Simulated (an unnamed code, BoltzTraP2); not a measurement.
# Band extrema and thermoelectric coefficients of RbLiH2 (invented, started as alpha-NaFeO2)

Aim: where do the bands of RbLiH2 (invented, started as alpha-NaFeO2) have their extrema, how heavy are electrons and holes, and what Seebeck coefficient follows?

Method: DFT PBEsol, scalar-relativistic, plane waves, PAW, in the unnamed code.

**1. Set-up**

Symmetry: R-3m, No. 166, trigonal system. Conventional cell: a = 3.592 Å, b = 3.592 Å, c = 17.598 Å, α = 90.00°, β = 90.00°, γ = 120.00°. Nearest to Li lie 6 H at 2.54 Å. Rb has 6 H at 2.54 Å nearest. Nearest to H lie 3 Rb at 2.54 Å and 3 Li at 2.54 Å. Farther neighbours are not listed.

As a file:

```cif
data_structure
_symmetry_space_group_name_H-M 'P 1'
_symmetry_Int_Tables_number 1
_cell_length_a 6.2217
_cell_length_b 6.2217
_cell_length_c 6.2217
_cell_angle_alpha 33.557
_cell_angle_beta 33.557
_cell_angle_gamma 33.557
_cell_volume 65.55
loop_
_atom_site_label
_atom_site_type_symbol
_atom_site_fract_x
_atom_site_fract_y
_atom_site_fract_z
_atom_site_occupancy
Li1 Li 0.00000 0.00000 0.00000 1
Rb2 Rb 0.50000 0.50000 0.50000 1
H3 H 0.25000 0.25000 0.25000 1
H4 H 0.75000 0.75000 0.75000 1
```

**2. A first look on a coarse mesh**

A coarse mesh with broad smearing shows cheaply whether there is a gap and how far the cell is from rest. The later settings follow from it.

The input, input.yaml:

```yaml
crystal:
  lattice:
    - [1.796051, 1.036951, 5.865879]
    - [-1.796051, 1.036951, 5.865879]
    - [0.0, -2.073901, 5.865879]
  atoms:
    - { symbol: Li, position: [1.0, 0.0, 0.0] }
    - { symbol: Rb, position: [0.5, 0.5, 0.5] }
    - { symbol: H, position: [0.25, 0.25, 0.25] }
    - { symbol: H, position: [0.75, 0.75, 0.75] }
kpoints:
  mp_grid: { grid: [6, 6, 6] }
hamiltonian:
  xc: pbesol
scf:
  occupations: { method: gaussian, width: 0.1 }
output:
  forces: true
  stress: true
  eigenvalues: true
```

The run is started by

```
$ dft run input.yaml --threads 2 --pin off --max-ram 5120MiB --backend cpu --events-out ev --progress --plain --runs-dir out
```

Numbers of over 12 decimals in the logs are rounded to 6 here.

What it wrote:

```text
basis.fft_grid_basis auto: the FFT boxes are laid along the combinations [[1, 0, -1], [0, 1, -1], [0, 0, 1]] of the cell's own vectors, 3.592, 3.592 and 6.222 Å long. The dense box has 25×25×45 points. Along the cell's own vectors, as sized, it would have 45×45×45, 3.24 times as many. Of the 12 symmetry operations that the crystal satisfies within crystal.symmetry.tolerance (time reversal apart; of a slab, those that [...]
Engine: dft, aarch64-unknown-linux-gnu
Pseudopotentials: kind: paw
Pseudopotential: Li, paw, valence charge 3, recommended cutoff 420 eV (normal), Li.paw
Pseudopotential: Rb, paw, valence charge 9, recommended cutoff 420 eV (normal), Rb.paw
Pseudopotential: H, paw, valence charge 1, recommended cutoff 420 eV (normal), H.paw
Functional definition: PBEsol
  exchange = pbesol_x
  correlation = pbesol_c
Crystal: 4 atoms, lattice volume = 65.548 Å³
Basis set: ecut = 420 eV, 1273 PW (Γ), FFT grids on a1−a3, a2−a3, a3, exchange–correlation on 50×50×90 points (8 copies of the dense FFT grid, shifted against one another)
Bands: 11, of which v1, the nominal top of the filled ones, is band 7 counted from 1 (6 counted from 0)
Symmetry: 12 space group operations
Space group: R-3m (ITA 166), of the structure as read, at distance tolerance 4.0e-5 Å
k-points: 32 of 216
Non-local potential: Li, projectors of the file, l = 0: 3, l = 1: 2, l = 2: 1
Non-local potential: Rb, projectors of the file, l = 0: 3, l = 1: 2, l = 2: 2
Non-local potential: H, projectors of the file, l = 0: 2, l = 1: 1
PAW form: soft (Blöchl's): semilocal exchange-correlation on the pseudo side does not see the compensation charge
PAW frozen core: Rb, regenerated for the run's functional, and the local potential with it (the file was generated under x = pbe(κ = 0.804, μ = 0.219515), c = pbe(β = 0.066725))
PAW one-centre angular grid: Li, 110 points (default); XC on 64 Gauss nodes
PAW one-centre angular grid: Rb, 110 points (default); XC on 64 Gauss nodes
PAW one-centre angular grid: H, 110 points (default); XC on 64 Gauss nodes
Initial density: superposition of atomic densities (neutral atoms: chi_scale 0, normalization atom), corrected by the library's trained network
Initial wavefunctions: pseudopotential atomic-orbital guess
Functional: x = pbesol(κ = 0.804, μ = 0.123457), c = pbesol(β = 0.046)
SCF iter   1: F=—  HF=-3451.262575 eV  |F-HF|=—  |Δ(HF+E_count)|=         —  Δρ=5.01e-3  dr2=1.59e-2  ethr=1.77e-3  ⟨swp⟩=6.1  Hψ=2495  notcnv=0
preconditioner: auto → none  [insulator: Δε(μ)=2.395 eV  Ē_g=11.670 eV  σ=0.100 eV  W_gap=1.00  n_scr=8 (ndim 8)  ℏωp=14.5 eV  f_vac=0.000  D(μ)=0.00/eV (n_scr^D=0)  ε∞_Penn≈2.5]
SCF iter   2: F=—  HF=-3451.258570 eV  |F-HF|=—  |Δ(HF+E_count)|=   4.01e-3  Δρ=1.30e-3  dr2=9.57e-4  ethr=1.13e-4  ⟨swp⟩=1.7  Hψ=651  notcnv=0
SCF iter   3: F=—  HF=-3451.258426 eV  |F-HF|=—  |Δ(HF+E_count)|=   1.44e-4  Δρ=3.82e-4  dr2=7.63e-5  ethr=6.83e-6  ⟨swp⟩=2.0  Hψ=415  notcnv=0
SCF iter   4: F=—  HF=-3451.258447 eV  |F-HF|=—  |Δ(HF+E_count)|=   2.09e-5  Δρ=9.87e-5  dr2=4.00e-6  ethr=5.45e-7  ⟨swp⟩=2.8  Hψ=560  notcnv=0
SCF iter   5: F=—  HF=-3451.258450 eV  |F-HF|=—  |Δ(HF+E_count)|=   2.28e-6  Δρ=2.05e-5  dr2=2.27e-7  ethr=2.86e-8  ⟨swp⟩=2.5  Hψ=536  notcnv=0
SCF iter   6: F=-3451.258450 eV  HF=-3451.258450 eV  |F-HF|=4.07e-9  |Δ(HF+E_count)|=   2.84e-7  Δρ=2.99e-6  dr2=3.92e-9  ethr=7.14e-10  ⟨swp⟩=6.5  Hψ=1842  notcnv=0
SCF 1 converged in 6 iterations: F = -3451.258450 eV  dr2 = 3.92e-9
  greatest PAW one-centre occupation: 0.999 electrons in one spin orbital (limit 2), on the Li atom at site 0 (counted from 0), in its partial waves of l = 0
SCF converged after 6 iterations
Free energy (F): -3451.258450 eV
Harris-Foulkes:  -3451.258450 eV  (|F-HF|=4.07e-9)
Internal energy: -3451.258450 eV  (E = F + TS)
E sigma→0 (E₀):  -3451.258450 eV
Fermi energy:    3.783434 eV
--- Per-component energies (eV) ---
  E_band       = -172.742847
  E_kinetic    = 242.071335
  E_local      = -720.952092  (includes V_loc(G=0)·N_el)
  E_nonlocal   = 144.663220
  E_hartree    = 193.050554
  E_xc         = -157.958911
  E_vxc        = -173.653644  (∫ρ·V_xc dr)
  E_paw        = -2589.747234  (= ΣΔE_a)
  E_vpaw       = -50.970576  (= ΣTr[D̂ρ^β])
  E_aug_tail   = -0.002221  (compensation charges beyond the density's cutoff)
  E_ewald      = -562.506771
  E_core_change = 0.123671  (= ΣΔE_core)
  E_smearing   = -0.000000  (= −TS)
  E_closure    = -0.000000  (closes the sum)
  Σ components = -3451.258450   (vs F -3451.258450, Δ=0.00e0)
--- Forces (eV/Å), atoms counted from 1 ---
  atom   1  Li     0.00000000     0.00000000     0.00000000
  atom   2  Rb     0.00000000     0.00000000    -0.00000000
  atom   3  H      0.00000000     0.00000003     1.12786957
  atom   4  H     -0.00000000    -0.00000003    -1.12786957
  max |Σ_I F_I| component: 2.22e-16 eV/Å
--- Stress (GPa, compression-positive) ---
        2.190697      -0.000000       0.000000
       -0.000000       2.190697       0.000000
        0.000000       0.000000       3.678154
  P = ⅓ Tr σ = 2.6865 GPa (26.865 kbar)
--- Band table (eV; the first three rows and the last of 32) ---
  k-point 0: bands = [... 3 lower, -6.9067, -6.9067, -0.7754, 2.1269, 5.2384, 9.7563, 9.7563, 10.5430]
  k-point 1: bands = [... 3 lower, -7.3599, -6.9912, -0.2801, 1.9673, 5.8327, 7.9854, 9.8289, 10.4188]
  k-point 2: bands = [... 3 lower, -7.4808, -7.1533, 0.5435, 1.9621, 6.1235, 6.7158, 8.1336, 9.7820]
  k-point 31: bands = [... 3 lower, -6.9069, -6.9069, 0.1816, 0.6640, 7.1356, 8.1618, 9.6682, 9.6682]
```

It took 2.7 s on 2 threads of Arm Neoverse N1, shared host; peak memory 0.3 GiB.

In the SCF lines HF is the Harris–Foulkes energy and dr2 the Hartree energy of the density residual, in eV; the loop may stop once dr2 is under the threshold and the program's other checks hold. Hψ counts applications of the Hamiltonian.

This step gave:

| Property | Result |
| --- | --- |
| free energy | -3451.2584 eV |
| pressure | 2.687 GPa |
| energy per atom | -862.8146 eV |
| volume per atom | 16.39 Å³ |
| VBM k | 0, 0, -0.5 |
| CBM k | 0, -0.5, -0.5 |
| gap on the ground-state mesh | 2.462 eV |
| direct gap on the ground-state mesh | 2.757 eV |

Force by atom:

| atom | x (eV/Å) | y (eV/Å) | z (eV/Å) | size |
| --- | --- | --- | --- | --- |
| Li1 | 0.00 | 0.00 | 0.00 | 0.00 |
| Rb2 | 0.00 | 0.00 | 0.00 | 0.00 |
| H3 | 0.00 | 0.00 | 1.13 | 1.13 |
| H4 | 0.00 | 0.00 | -1.13 | 1.13 |

The cell starts compressed (2.7 GPa), and the mesh shows a gap of 2.46 eV.

**3. Rough relaxation**

The start is far from rest, so a rough relaxation on the coarse mesh comes first.

Edit input.yaml of step 2 so:

```diff
@@ -20 +20,6 @@
   eigenvalues: true
+relax:
+  adjacent_minimum: "off"
+  f_tol: 0.05
+  max_steps: 80
+  cell: { stress_tol: 0.5 }
```

What it wrote:

```text
[...]
Crystal: 4 atoms, lattice volume = 65.548 Å³
Basis set: ecut = 420 eV, 1273 PW (Γ), FFT grids on a1−a3, a2−a3, a3, exchange–correlation on 50×50×90 points (8 copies of the dense FFT grid, shifted against one another)
Bands: 11, of which v1, the nominal top of the filled ones, is band 7 counted from 1 (6 counted from 0)
Symmetry: 12 space group operations
[...]
k-points: 32 of 216
[...]
SCF iter   1: F=—  HF=-3451.262575 eV  |F-HF|=—  |Δ(HF+E_count)|=         —  Δρ=5.01e-3  dr2=1.59e-2  ethr=1.77e-3  ⟨swp⟩=6.1  Hψ=2495  notcnv=0
[...]
SCF iter   6: F=-3451.258450 eV  HF=-3451.258450 eV  |F-HF|=4.08e-9  |Δ(HF+E_count)|=   2.84e-7  Δρ=2.99e-6  dr2=3.91e-9  ethr=7.14e-10  ⟨swp⟩=6.5  Hψ=1842  notcnv=0
SCF 1 converged in 6 iterations: F = -3451.258450 eV  dr2 = 3.91e-9
[...]
relax step   1: F+E_penalty+E_count = -3451.25844985 eV  Δ(F+E_penalty+E_count) = +0.000e0 eV  max|allowed force component| = 1.128e0 eV/Å  Δτ_max = 0.0000 Å  P = +2.687 GPa  Ω = 65.548 Å³  (6 SCF iters, dr2 threshold 1.00e-7 eV, accepted)
Crystal: 4 atoms, lattice volume = 67.649 Å³
Basis set: ecut = 420 eV, 1297 PW (Γ), FFT grids on a1−a3, a2−a3, a3, exchange–correlation on 50×50×90 points (8 copies of the dense FFT grid, shifted against one another)
[...]
iter 1 solved again at ethr=8.83e-4 eV; its pass at ethr=3.10e-3 eV (dr2=1.24e-1 eV) is discarded
[...]
SCF iter   6: F=-3451.599112 eV  HF=-3451.599112 eV  |F-HF|=1.16e-8  |Δ(HF+E_count)|=   9.32e-9  Δρ=5.25e-6  dr2=1.80e-8  ethr=1.59e-9  ⟨swp⟩=3.2  Hψ=1339  notcnv=0
SCF 2 converged in 6 iterations: F = -3451.599112 eV  dr2 = 1.80e-8
relax step   2: F+E_penalty+E_count = -3451.59911203 eV  Δ(F+E_penalty+E_count) = -3.407e-1 eV  max|allowed force component| = 5.087e-1 eV/Å  Δτ_max = 0.1950 Å  P = +0.298 GPa  Ω = 67.649 Å³  energy of the carried Pulay correction = -6.451e-4 eV  (6 SCF iters, dr2 threshold 4.00e-7 eV, accepted)
Crystal: 4 atoms, lattice volume = 66.518 Å³
Basis set: ecut = 420 eV, 1287 PW (Γ), FFT grids on a1−a3, a2−a3, a3, exchange–correlation on 50×50×90 points (8 copies of the dense FFT grid, shifted against one another)
[...]
SCF iter   6: F=-3451.710125 eV  HF=-3451.710125 eV  |F-HF|=1.21e-7  |Δ(HF+E_count)|=   2.36e-7  Δρ=2.12e-5  dr2=2.17e-7  ethr=2.86e-9  ⟨swp⟩=7.3  Hψ=2036  notcnv=0
SCF 3 converged in 6 iterations: F = -3451.710125 eV  dr2 = 2.17e-7
relax step   3: F+E_penalty+E_count = -3451.71012472 eV  Δ(F+E_penalty+E_count) = -1.110e-1 eV  max|allowed force component| = 1.375e-2 eV/Å  Δτ_max = 0.1880 Å  P = -0.654 GPa  Ω = 66.518 Å³  energy of the carried Pulay correction = -3.003e-4 eV  (6 SCF iters, dr2 threshold 4.00e-7 eV, accepted)
[...]
relax step   4: F+E_penalty+E_count = -3451.71434776 eV  Δ(F+E_penalty+E_count) = -4.223e-3 eV  max|allowed force component| = 9.456e-3 eV/Å  Δτ_max = 0.0061 Å  P = -0.313 GPa  Ω = 65.264 Å³  energy of the carried Pulay correction = +8.893e-5 eV  (4 SCF iters, dr2 threshold 4.00e-7 eV, accepted)
Basis set: ecut = 420 eV, 1251 PW (Γ), FFT grids on a1−a3, a2−a3, a3, exchange–correlation on 48×48×90 points (8 copies of the dense FFT grid, shifted against one another)
[...]
SCF iter   4: F=-3451.714407 eV  HF=-3451.714407 eV  |F-HF|=1.20e-10  |Δ(HF+E_count)|=   7.72e-8  Δρ=4.83e-7  dr2=3.44e-10  ethr=2.86e-11  ⟨swp⟩=6.8  Hψ=1707  notcnv=0
SCF 5 converged in 4 iterations: F = -3451.714407 eV  dr2 = 3.44e-10
relax step   5: F+E_penalty+E_count = -3451.71440741 eV  Δ(F+E_penalty+E_count) = -5.965e-5 eV  max|allowed force component| = 9.307e-3 eV/Å  Δτ_max = 0.0000 Å  P = -0.315 GPa  Ω = 65.264 Å³  stress off target by 3.26e-1 GPa  SCF on the basis re-selected at this cell (its energy is not comparable with the rows above)  (4 SCF iters)
basis re-selected at this cell: Δ(F+E_penalty+E_count) = -5.965e-5 eV, ΔP = -0.002 GPa vs the last step (what re-selecting the basis moved, of the pressure what is left beyond the Pulay correction that the steps carried, after the strain that the cell walked since its last selection, with what the two solves' SCF thresholds leave and, on support functions, any second-order correction that the steps lacked; it is no measure of the basis error at this ecutwfc). The dense FFT grid was sized anew with the basis: this SCF ran on 24×24×45 points, the steps before it on 25×25×45, so part of this shift can come from that change (see relax.cell in the input reference). [rest of the remark cut]
SCF converged after 4 iterations
Free energy (F): -3451.714407 eV
[...]
Internal energy: -3451.714407 eV  (E = F + TS)
E sigma→0 (E₀):  -3451.714407 eV
Fermi energy:    3.786977 eV
[...]
--- Forces (eV/Å), atoms counted from 1 ---
  atom   1  Li     0.00000000     0.00000000    -0.00000000
  atom   2  Rb     0.00000000     0.00000000     0.00000000
  atom   3  H      0.00000000    -0.00000000    -0.00930667
  atom   4  H     -0.00000000     0.00000000     0.00930667
  max |Σ_I F_I| component: 1.73e-18 eV/Å
--- Stress (GPa, compression-positive) ---
       -0.326111      -0.000000       0.000000
       -0.000000      -0.326111       0.000000
        0.000000       0.000000      -0.292189
  P = ⅓ Tr σ = -0.3148 GPa (-3.148 kbar)
--- Band table (eV; the first three rows and the last of 32) ---
  k-point 0: bands = [... 3 lower, -7.6070, -7.6070, -0.8520, 2.0810, 5.0373, 9.4799, 9.4799, 11.5035]
  k-point 1: bands = [... 3 lower, -8.0639, -7.6986, -0.4307, 2.0590, 5.8188, 8.0850, 10.2465, 10.2662]
  k-point 2: bands = [... 3 lower, -8.0398, -7.8742, 0.4401, 2.1604, 5.9537, 7.3369, 8.2957, 9.9718]
  k-point 31: bands = [... 3 lower, -7.6071, -7.6071, 0.0820, 0.5990, 6.1268, 9.4358, 9.4358, 10.3882]
--- Relaxed structure (4 steps of the walk, 4 accepted, 1 SCFs on fresh bases) ---
  F+E_penalty+E_count = -3451.71440741 eV   max|allowed force component| = 9.307e-3 eV/Å   (the final SCF, on the basis selected at the relaxed cell)
  cell:  # Å, volume = 65.2638 Å³
    - [1.763468, 1.018139, 6.058236]
    - [-1.763468, 1.018139, 6.058236]
    - [0, -2.036277, 6.058236]
  atoms:
    - { symbol: Li, position: [1.0, 5.551115123125783e-17, -5.551115123125783e-17] }
    - { symbol: Rb, position: [0.5, 0.5, 0.500000] }
    - { symbol: H, position: [0.272112, 0.272112, 0.272112] }
    - { symbol: H, position: [0.727888, 0.727888, 0.727888] }
```

Run time: 14 s. Hardware: 2 threads; peak memory 0.32 GiB; 17 s of CPU time.

The steps of the relaxation:

| step | energy less that of the first step (eV) | largest force component (eV/Å) | pressure (GPa) | volume (Å³) |
| --- | --- | --- | --- | --- |
| 1 | 0.0000 | 1.1279 | 2.69 | 65.55 |
| 2 | -0.3407 | 0.5087 | 0.30 | 67.65 |
| 3 | -0.4517 | 0.0137 | -0.65 | 66.52 |
| 4 | -0.4559 | 0.0095 | -0.31 | 65.26 |
| 5* | -0.4560 | 0.0093 | -0.31 | 65.26 |

Relaxation steps marked * repeat the geometry before them on a plane-wave basis chosen anew for their cell, so energy and pressure can jump there.

Forces are held to the 12 operations that the run works with; a distortion that breaks them can't arise in this run.

| conventional cell, symmetrised | before | after | change |
| --- | --- | --- | --- |
| a (Å) | 3.592 | 3.527 | -1.8 % |
| b (Å) | 3.592 | 3.527 | -1.8 % |
| c (Å) | 17.598 | 18.175 | +3.3 % |
| volume (Å³/atom) | 16.39 | 16.32 | -0.4 % |

The atoms that moved most (Å, as changes of fractional coordinates times the final cell):

| atom | dx | dy | dz | length |
| --- | --- | --- | --- | --- |
| H3 | 0.000 | 0.000 | 0.402 | 0.402 |
| H4 | 0.000 | 0.000 | -0.402 | 0.402 |

The relaxed structure:

```xyz
4
Lattice="1.7635 1.0181 6.0582 -1.7635 1.0181 6.0582 0.0000 -2.0363 6.0582" Properties=species:S:1:pos:R:3 pbc="T T T"
Li    1.7635    1.0181    6.0582
Rb    0.0000    0.0000    9.0874
H     0.0000    0.0000    4.9456
H     0.0000    0.0000   13.2292
```

Numbers from this step:

```yaml
free_energy: -3451.7144 eV
pressure: -0.3148 GPa
energy_per_atom: -862.9286 eV
volume_per_atom: 16.32 Å³
gap_on_the_ground_state_mesh: 2.495 eV
direct_gap_on_the_ground_state_mesh: 2.647 eV
```

The relaxation ends with a largest force component of 0.0093 eV/Å and a pressure of -0.31 GPa.

**4. Relaxing the structure**

Band edges move by tens of meV for each per cent of volume, so cell and ions are relaxed before anything is read from the bands.

The input, input.yaml:

```yaml
crystal:
  lattice:
    - [1.7634681696, 1.0181389946, 6.0582360213]
    - [-1.7634681696, 1.0181389946, 6.0582360213]
    - [0.0, -2.0362774727, 6.0582361081]
  atoms:
    - { symbol: Li, position: [1.0, 0.0, 0.0] }
    - { symbol: Rb, position: [0.5, 0.5, 0.5] }
    - { symbol: H, position: [0.2721119453, 0.2721119453, 0.2721119453] }
    - { symbol: H, position: [0.7278880547, 0.7278880547, 0.7278880547] }
kpoints:
  mp_grid: { grid: [9, 9, 9] }
hamiltonian:
  xc: pbesol
scf:
  occupations: { method: gaussian, width: 0.02 }
output:
  forces: true
  stress: true
  eigenvalues: true
relax:
  adjacent_minimum: "off"
  f_tol: 0.005
  max_steps: 80
  cell: { stress_tol: 0.05 }
```

What it wrote:

```text
[...]
Crystal: 4 atoms, lattice volume = 65.264 Å³
Basis set: ecut = 420 eV, 1251 PW (Γ), FFT grids on a1−a3, a2−a3, a3, exchange–correlation on 48×48×90 points (8 copies of the dense FFT grid, shifted against one another)
Bands: 11, of which v1, the nominal top of the filled ones, is band 7 counted from 1 (6 counted from 0)
Symmetry: 12 space group operations
[...]
--- Relaxed structure (4 steps of the walk, 3 accepted, 1 SCFs on fresh bases) ---
[...]
cell:  # Å, volume = 64.1484 Å³
    - [1.751440, 1.011194, 6.036774]
    - [-1.751440, 1.011194, 6.036774]
    - [0, -2.022388, 6.036774]
  atoms:
    - { symbol: Li, position: [1.0, 5.551115123125783e-17, 5.551115123125783e-17] }
    - { symbol: Rb, position: [0.5, 0.5, 0.5] }
    - { symbol: H, position: [0.272180, 0.272180, 0.272180] }
    - { symbol: H, position: [0.727820, 0.727820, 0.727820] }
[key lines of the parts left out:]
SCF converged after 4 iterations
Free energy (F): -3451.715611 eV
Fermi energy:    3.906067 eV
P = ⅓ Tr σ = -0.0047 GPa (-0.047 kbar)
```

The job ended after 28 s (2 threads; peak memory 0.37 GiB; 38 s of CPU time).

The steps of the relaxation:

| step | energy less that of the first step (eV) | largest force component (eV/Å) | pressure (GPa) | volume (Å³) |
| --- | --- | --- | --- | --- |
| 1 | 0.0000 | 0.0095 | -0.32 | 65.26 |
| 2 | -0.0011 | 0.0226 | -0.04 | 64.45 |
| 3 | -0.0012 | 0.0233 | 0.08 | 63.75 |
| 4 | -0.0015 | 0.0000 | 0.00 | 64.15 |
| 5* | -0.0011 | 0.0000 | 0.00 | 64.15 |

Relaxation steps marked * repeat the geometry before them on a plane-wave basis chosen anew for their cell, so energy and pressure can jump there. Relaxation step 3 was tried and not accepted.

The run keeps the 12 symmetry operations that it works with, so distortions that break them were not tested.

| conventional cell, symmetrised | before | after | change |
| --- | --- | --- | --- |
| a (Å) | 3.527 | 3.503 | -0.7 % |
| b (Å) | 3.527 | 3.503 | -0.7 % |
| c (Å) | 18.175 | 18.110 | -0.4 % |
| volume (Å³/atom) | 16.32 | 16.04 | -1.7 % |

The relaxed structure:

```xyz
4
Lattice="1.7514 1.0112 6.0368 -1.7514 1.0112 6.0368 0.0000 -2.0224 6.0368" Properties=species:S:1:pos:R:3 pbc="T T T"
Li    1.7514    1.0112    6.0368
Rb    0.0000    0.0000    9.0552
H     0.0000    0.0000    4.9293
H     0.0000    0.0000   13.1811
```

Numbers from this step:

```
free energy                         : -3451.7156 eV
pressure                            : -0.004718 GPa
energy per atom                     : -862.9289 eV
volume per atom                     : 16.04 Å³
VBM k                               : 0.1111, 0.1111, -0.4444
CBM k                               : 0, 0, 0
gap on the ground-state mesh        : 2.504 eV
direct gap on the ground-state mesh : 2.668 eV
```

The relaxation ends with a largest force component of 1.9e-5 eV/Å and a pressure of 0.00 GPa.

(Part 1 of 3 ends here.)

[Launcher and loader lines and one remark on files are left out of these logs.]

[Logs are printed without paths, hosts, clocks, repeated set-up lines and the standing remarks that a program may print on its own settings, such as how far it seeks lower states.]

[Hosts, paths, dates, database ids (printed as entryN), source tags and the programs' standing remarks are cut or masked in the printed files.]
